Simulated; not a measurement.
# Gap series from Al(100) / 3.5 Å vacuum / Al(100), part 2 of 2

Aim: how fast does the conductance fall with the vacuum gap, starting from Al(100) / 3.5 Å vacuum / Al(100)?

unnamed code; plane-wave DFT, r2SCAN, PAW files; density and current solved under bias between two reservoirs (Landauer), atoms on ideal sites.

So far, voltage drop at 0.25 V (V): step 2 (the sweep at 3.5 Å) 0.166.

## Step 3: Gap of 4.5 Å, plane to plane

The gap changes to 4.5 Å.

h

The cell differs from the one that the last finished run ended in (c 62.028 → 63.028 Å).

File input.yaml:

```yaml
crystal:
  lattice:
    - [2.862347037, 0.0, 0.0]
    - [0.0, 2.862347037, 0.0]
    - [0.0, 0.0, 63.02767]
  atoms:
    - { symbol: Al, position: [0.0, 0.0, 0.1110623318] }
    - { symbol: Al, position: [0.5, 0.5, 0.1431749738] }
    - { symbol: Al, position: [0.0, 0.0, 0.1752876157] }
    - { symbol: Al, position: [0.5, 0.5, 0.2074002577] }
    - { symbol: Al, position: [0.0, 0.0, 0.2395128997] }
    - { symbol: Al, position: [0.5, 0.5, 0.2716255416] }
    - { symbol: Al, position: [0.0, 0.0, 0.3037381836] }
    - { symbol: Al, position: [0.5, 0.5, 0.3358508255] }
    - { symbol: Al, position: [0.0, 0.0, 0.3679634675] }
    - { symbol: Al, position: [0.5, 0.5, 0.4000761094] }
    - { symbol: Al, position: [0.0, 0.0, 0.4321887514] }
    - { symbol: Al, position: [0.5, 0.5, 0.4643013933] }
    - { symbol: Al, position: [0.5, 0.5, 0.5356986067] }
    - { symbol: Al, position: [0.0, 0.0, 0.5678112486] }
    - { symbol: Al, position: [0.5, 0.5, 0.5999238906] }
    - { symbol: Al, position: [0.0, 0.0, 0.6320365325] }
    - { symbol: Al, position: [0.5, 0.5, 0.6641491745] }
    - { symbol: Al, position: [0.0, 0.0, 0.6962618164] }
    - { symbol: Al, position: [0.5, 0.5, 0.7283744584] }
    - { symbol: Al, position: [0.0, 0.0, 0.7604871003] }
    - { symbol: Al, position: [0.5, 0.5, 0.7925997423] }
    - { symbol: Al, position: [0.0, 0.0, 0.8247123843] }
    - { symbol: Al, position: [0.5, 0.5, 0.8568250262] }
    - { symbol: Al, position: [0.0, 0.0, 0.8889376682] }
kpoints:
  mp_grid: { grid: [7, 7, 1] }
hamiltonian:
  xc: r2scan
scf:
  occupations: { method: fermi_dirac, width: 0.1 }
  max_iter: 80
output:
  current_voltage:
    leads: [[5, 7], [17, 19]]
    bias: [0.25, 0.5, 1.0]
    kmesh: [14, 14]
    de: 0.036
    electrode_ends: [11, 12]
  write_potential: true
  write_density: true
  volumetric_format: npy
```

Command:

```
dft run input.yaml --threads 8 --pin off --max-ram 14336MiB --backend cpu --events-out ev --progress --plain --runs-dir out
```

Numbers of over 12 decimals in the logs are rounded to 6 here.

The program printed:

```text
[...]
Crystal: 24 atoms, lattice volume = 516.388 Å³
Basis set: ecut = 500 eV, 13221 PW (Γ), exchange–correlation on 96×96×1920 points (64 copies of the dense FFT grid, shifted against one another)
Bands: 60, of which v1, the nominal top of the filled ones, is band 36 counted from 1 (35 counted from 0)
Symmetry: 16 space group operations
[...]
k-points: 10 of 49
[...]
k-point 9: bands = [... 32 lower, 4.2894, 4.2960, 4.5167, 4.5286, 4.9765, 4.9866, 5.1500, 5.1770, ... 20 higher]
--- Current–voltage curve ---
[...]
electrodes : end at 29.26 and 33.76 Å
  density    : 103 bands, filled at a thermal energy of 1.000e-1 eV; current at 300 K
[...]
+1     7.1096e-6           9.6703e-6            7.1267e-6      5.6371e-10     +0.881           1.72e-2           64.4   9
  At 0 V the conductance is 8.5613e-6 S, 1.0449e14 S/m².
[key lines of the parts left out:]
SCF converged after 7 iterations
Free energy (F): -12968.056716 eV
Fermi energy:    5.197313 eV
```

Elapsed: 3.1 min, on 8 threads of Arm Neoverse V2, shared host; peak memory 5.1 GiB.

This step gave:

```
free energy                               : -12968.0567 eV
energy at zero smearing                   : -12967.9171 eV
Fermi energy                              : 5.197 eV
conductance at 0 V                        : 1.04e14 S/m²
conductance at 0 V per cell               : 0.1105 G₀
current at 0.25 V                         : 1.88e-6 A
voltage drop at 0.25 V                    : 0.2097 V
current at 0.5 V                          : 3.81e-6 A
voltage drop at 0.5 V                     : 0.4183 V
current at 1 V                            : 7.11e-6 A
voltage drop at 1 V                       : 0.8805 V
I/V at the lowest positive bias, per cell : 0.09684 G₀
```

Cell area 8.193 Å². Table of current through one cell, I by bias:

```
bias (V)  current through one cell, I (μA)
   0.000                                 0
   0.250                              1.88
   0.500                              3.81
   1.000                              7.11
```

I/V at 0.25 V is 0.09684 G0 per cell, against 0.4339 at 3.5 Å.

## Step 4: The sweep at 5.5 Å, gap width 5.5 A, plane to plane

The electrodes are moved to 5.5 Å; the physical settings stay.

o

The cell differs from the one that the last finished run ended in (c 63.028 → 64.028 Å).

File input.yaml:

```yaml
crystal:
  lattice:
    - [2.862347037, 0.0, 0.0]
    - [0.0, 2.862347037, 0.0]
    - [0.0, 0.0, 64.02767]
  atoms:
    - { symbol: Al, position: [0.0, 0.0, 0.1093277328] }
    - { symbol: Al, position: [0.5, 0.5, 0.1409388316] }
    - { symbol: Al, position: [0.0, 0.0, 0.1725499304] }
    - { symbol: Al, position: [0.5, 0.5, 0.2041610291] }
    - { symbol: Al, position: [0.0, 0.0, 0.2357721279] }
    - { symbol: Al, position: [0.5, 0.5, 0.2673832267] }
    - { symbol: Al, position: [0.0, 0.0, 0.2989943254] }
    - { symbol: Al, position: [0.5, 0.5, 0.3306054242] }
    - { symbol: Al, position: [0.0, 0.0, 0.362216523] }
    - { symbol: Al, position: [0.5, 0.5, 0.3938276217] }
    - { symbol: Al, position: [0.0, 0.0, 0.4254387205] }
    - { symbol: Al, position: [0.5, 0.5, 0.4570498192] }
    - { symbol: Al, position: [0.5, 0.5, 0.5429501808] }
    - { symbol: Al, position: [0.0, 0.0, 0.5745612795] }
    - { symbol: Al, position: [0.5, 0.5, 0.6061723783] }
    - { symbol: Al, position: [0.0, 0.0, 0.637783477] }
    - { symbol: Al, position: [0.5, 0.5, 0.6693945758] }
    - { symbol: Al, position: [0.0, 0.0, 0.7010056746] }
    - { symbol: Al, position: [0.5, 0.5, 0.7326167733] }
    - { symbol: Al, position: [0.0, 0.0, 0.7642278721] }
    - { symbol: Al, position: [0.5, 0.5, 0.7958389709] }
    - { symbol: Al, position: [0.0, 0.0, 0.8274500696] }
    - { symbol: Al, position: [0.5, 0.5, 0.8590611684] }
    - { symbol: Al, position: [0.0, 0.0, 0.8906722672] }
kpoints:
  mp_grid: { grid: [7, 7, 1] }
hamiltonian:
  xc: r2scan
scf:
  occupations: { method: fermi_dirac, width: 0.1 }
  max_iter: 80
output:
  current_voltage:
    leads: [[5, 7], [17, 19]]
    bias: [0.25, 0.5, 1.0]
    kmesh: [14, 14]
    de: 0.036
    electrode_ends: [11, 12]
  write_potential: true
  write_density: true
  volumetric_format: npy
```

The program printed:

```text
[...]
Crystal: 24 atoms, lattice volume = 524.581 Å³
Basis set: ecut = 500 eV, 13425 PW (Γ), exchange–correlation on 96×96×1920 points (64 copies of the dense FFT grid, shifted against one another)
Bands: 60, of which v1, the nominal top of the filled ones, is band 36 counted from 1 (35 counted from 0)
Symmetry: 16 space group operations
[...]
k-points: 10 of 49
[...]
--- Current–voltage curve ---
[...]
electrodes : end at 29.26 and 34.76 Å
  density    : 105 bands, filled at a thermal energy of 1.000e-1 eV; current at 300 K
[...]
+0.25     3.1153e-7           4.2652e-7            3.1125e-7      1.5007e-11     +0.239           4.10e-3           49.7   7
      +0.5     7.1866e-7           9.0728e-7            7.2357e-7      1.6158e-11     +0.477           8.14e-3           49.0   8
[...]
At 0 V the conductance is 1.0607e-6 S, 1.2947e13 S/m².
[key lines of the parts left out:]
SCF converged after 7 iterations
Free energy (F): -12967.995092 eV
Fermi energy:    5.058730 eV
```

Wall time 3.4 min (8 threads); peak memory 5.2 GiB.

Numbers from this step:

```
free energy                               : -12967.9951 eV
energy at zero smearing                   : -12967.8536 eV
Fermi energy                              : 5.059 eV
conductance at 0 V                        : 1.29e13 S/m²
conductance at 0 V per cell               : 0.01369 G₀
current at 0.25 V                         : 3.12e-7 A
voltage drop at 0.25 V                    : 0.2393 V
current at 0.5 V                          : 7.19e-7 A
voltage drop at 0.5 V                     : 0.4768 V
current at 1 V                            : 1.36e-6 A
voltage drop at 1 V                       : 0.9744 V
I/V at the lowest positive bias, per cell : 0.01608 G₀
```

Cell area 8.193 Å². Table of current through one cell, I by bias:

```
bias (V)  current through one cell, I (μA)
   0.000                                 0
   0.250                             0.312
   0.500                             0.719
   1.000                              1.36
```

I/V at 0.25 V is 0.01608 G0 per cell, against 0.09684 at 4.5 Å.

## Step 5: Gap of 6.5 Å, plane to plane

The electrodes are moved to 6.5 Å; the physical settings stay.

e

The cell differs from the one that the last finished run ended in (c 64.028 → 65.028 Å).

File input.yaml:

```yaml
crystal:
  lattice:
    - [2.862347037, 0.0, 0.0]
    - [0.0, 2.862347037, 0.0]
    - [0.0, 0.0, 65.02767]
  atoms:
    - { symbol: Al, position: [0.0, 0.0, 0.1076464834] }
    - { symbol: Al, position: [0.5, 0.5, 0.1387714645] }
    - { symbol: Al, position: [0.0, 0.0, 0.1698964456] }
    - { symbol: Al, position: [0.5, 0.5, 0.2010214267] }
    - { symbol: Al, position: [0.0, 0.0, 0.2321464078] }
    - { symbol: Al, position: [0.5, 0.5, 0.2632713889] }
    - { symbol: Al, position: [0.0, 0.0, 0.29439637] }
    - { symbol: Al, position: [0.5, 0.5, 0.3255213511] }
    - { symbol: Al, position: [0.0, 0.0, 0.3566463322] }
    - { symbol: Al, position: [0.5, 0.5, 0.3877713134] }
    - { symbol: Al, position: [0.0, 0.0, 0.4188962945] }
    - { symbol: Al, position: [0.5, 0.5, 0.4500212756] }
    - { symbol: Al, position: [0.5, 0.5, 0.5499787244] }
    - { symbol: Al, position: [0.0, 0.0, 0.5811037055] }
    - { symbol: Al, position: [0.5, 0.5, 0.6122286866] }
    - { symbol: Al, position: [0.0, 0.0, 0.6433536678] }
    - { symbol: Al, position: [0.5, 0.5, 0.6744786489] }
    - { symbol: Al, position: [0.0, 0.0, 0.70560363] }
    - { symbol: Al, position: [0.5, 0.5, 0.7367286111] }
    - { symbol: Al, position: [0.0, 0.0, 0.7678535922] }
    - { symbol: Al, position: [0.5, 0.5, 0.7989785733] }
    - { symbol: Al, position: [0.0, 0.0, 0.8301035544] }
    - { symbol: Al, position: [0.5, 0.5, 0.8612285355] }
    - { symbol: Al, position: [0.0, 0.0, 0.8923535166] }
kpoints:
  mp_grid: { grid: [7, 7, 1] }
hamiltonian:
  xc: r2scan
scf:
  occupations: { method: fermi_dirac, width: 0.1 }
  max_iter: 80
output:
  current_voltage:
    leads: [[5, 7], [17, 19]]
    bias: [0.25, 0.5, 1.0]
    kmesh: [14, 14]
    de: 0.036
    electrode_ends: [11, 12]
  write_potential: true
  write_density: true
  volumetric_format: npy
```

The program printed:

```text
[...]
Crystal: 24 atoms, lattice volume = 532.774 Å³
Basis set: ecut = 500 eV, 13661 PW (Γ), exchange–correlation on 96×96×1920 points (64 copies of the dense FFT grid, shifted against one another)
Bands: 60, of which v1, the nominal top of the filled ones, is band 36 counted from 1 (35 counted from 0)
Symmetry: 16 space group operations
[...]
k-points: 10 of 49
[...]
k-point 2: bands = [... 32 lower, 3.6484, 3.6740, 4.0627, 4.0629, 4.6909, 4.6911, 5.4287, 5.4300, ... 20 higher]
  k-point 9: bands = [... 32 lower, 4.0056, 4.0059, 4.2351, 4.2355, 4.6949, 4.6952, 4.8782, 4.8794, ... 20 higher]
--- Current–voltage curve ---
[...]
electrodes : end at 29.26 and 35.76 Å
  density    : 105 bands, filled at a thermal energy of 1.000e-1 eV; current at 300 K
[...]
At 0 V the conductance is 1.4226e-7 S, 1.7364e12 S/m².
[key lines of the parts left out:]
SCF converged after 7 iterations
Free energy (F): -12967.978079 eV
Fermi energy:    4.918615 eV
```

The job ended after 3.6 min (8 threads; peak memory 5.2 GiB).

Numbers from this step:

```
free energy                               : -12967.9781 eV
energy at zero smearing                   : -12967.8362 eV
Fermi energy                              : 4.919 eV
conductance at 0 V                        : 1.74e12 S/m²
conductance at 0 V per cell               : 0.001836 G₀
current at 0.25 V                         : 3.99e-8 A
voltage drop at 0.25 V                    : 0.2469 V
current at 0.5 V                          : 9.15e-8 A
voltage drop at 0.5 V                     : 0.4936 V
current at 1 V                            : 1.76e-7 A
voltage drop at 1 V                       : 0.9897 V
I/V at the lowest positive bias, per cell : 0.002058 G₀
```

Cell area 8.193 Å². Table of current through one cell, I by bias:

```
bias (V)  current through one cell, I (nA)
   0.000                                 0
   0.250                              39.9
   0.500                              91.5
   1.000                               176
```

I/V at 0.25 V is 0.002058 G0 per cell, against 0.01608 at 5.5 Å.

By hand for the two widest gaps: β = ln(0.0161/0.00206) / (6.5 − 5.5) Å = 2.06 Å⁻¹, and ħ²β²/8m = 0.9525 eV Å² × β² = 4.03 eV.

## Step 6: The ladder

Times are for 8 threads of Arm Neoverse V2, shared host. Results by setting:

```
no.  gap width (A, plane to plane)  I/V at the lowest positive bias, per cell (G₀)  current at 0.25 V (A)  current at 0.5 V (A)     time  memory (GiB)
  1                            3.5                                          0.4339                8.40e-6               1.58e-5  3.2 min           5.2
  2                            4.5                                         0.09684                1.88e-6               3.81e-6  3.1 min           5.1
  3                            5.5                                         0.01608                3.12e-7               7.19e-7  3.4 min           5.2
  4                            6.5                                        0.002058                3.99e-8               9.15e-8  3.6 min           5.2
```

The runs together. The transmission per spin at 0 V, zone mean by energy, zero at the Fermi level:

```
energy (eV)    3.5     4.5     5.5      6.5
     -0.288  0.451   0.113  0.0249   0.0129
     -0.252  0.445  0.0780  0.0188   0.0406
     -0.216  0.445  0.0745  0.0229   0.0107
     -0.180  0.454  0.0754  0.0495  0.00205
     -0.144  0.478  0.0802  0.0149  0.00155
     -0.108  0.479  0.0794  0.0119  0.00149
     -0.072  0.440  0.0827  0.0117  0.00153
     -0.036  0.438   0.102  0.0122  0.00162
      0.000  0.441   0.110  0.0129  0.00172
      0.036  0.455   0.116  0.0139  0.00185
      0.072  0.465  0.1000  0.0160  0.00206
      0.108  0.448   0.105  0.0263  0.00248
      0.144  0.447   0.112  0.0439  0.00518
      0.180  0.463   0.125  0.0310   0.0437
      0.216  0.389   0.117  0.0380   0.0309
      0.252  0.423   0.116  0.0710  0.00779
      0.288  0.429   0.131  0.0492  0.00941
```

## Step 7: Outcome

```json
{
 "I/V at 0.25 V, gap 3.5 Å": "0.4339 G0 per cell",
 "I/V at 0.25 V, gap 4.5 Å": "0.09684 G0 per cell",
 "I/V at 0.25 V, gap 5.5 Å": "0.01608 G0 per cell",
 "I/V at 0.25 V, gap 6.5 Å": "0.002058 G0 per cell",
 "decay constant β over all gaps": "1.78 Å⁻¹",
 "decay constant β between the two widest gaps": "2.06 Å⁻¹",
 "apparent barrier ħ²β²/8m from the widest gaps": "4.03 eV"
}
```

What this shows: Between the two widest gaps the current (at 0.25 V) falls by a factor of 7.8 per ångström (β = 2.1 Å⁻¹), an apparent barrier of 4.0 eV. The gaps are counted from plane to plane of nuclei. Over all gaps β is 1.8 Å⁻¹, lower, since the current saturates towards contact (0.43 G0 per cell at 3.5 Å). An apparent barrier under the work function is expected while the two surface potentials overlap. At 1 V the share of the bias that falls between the cuts in the two leads rises from 70 % at 3.5 Å to 99.0 % at 6.5 Å. On every other k-point the current at 5.5 Å differs by up to 37 % (at 0.25 V), so the mesh isn't converged.

[Logs are printed without paths, hosts, clocks, repeated set-up lines and the standing remarks that a program may print on its own settings, such as how far it seeks lower states.]

[Hosts, paths, dates, database ids (printed as entryN), source tags and the programs' standing remarks are cut or masked in the printed files.]
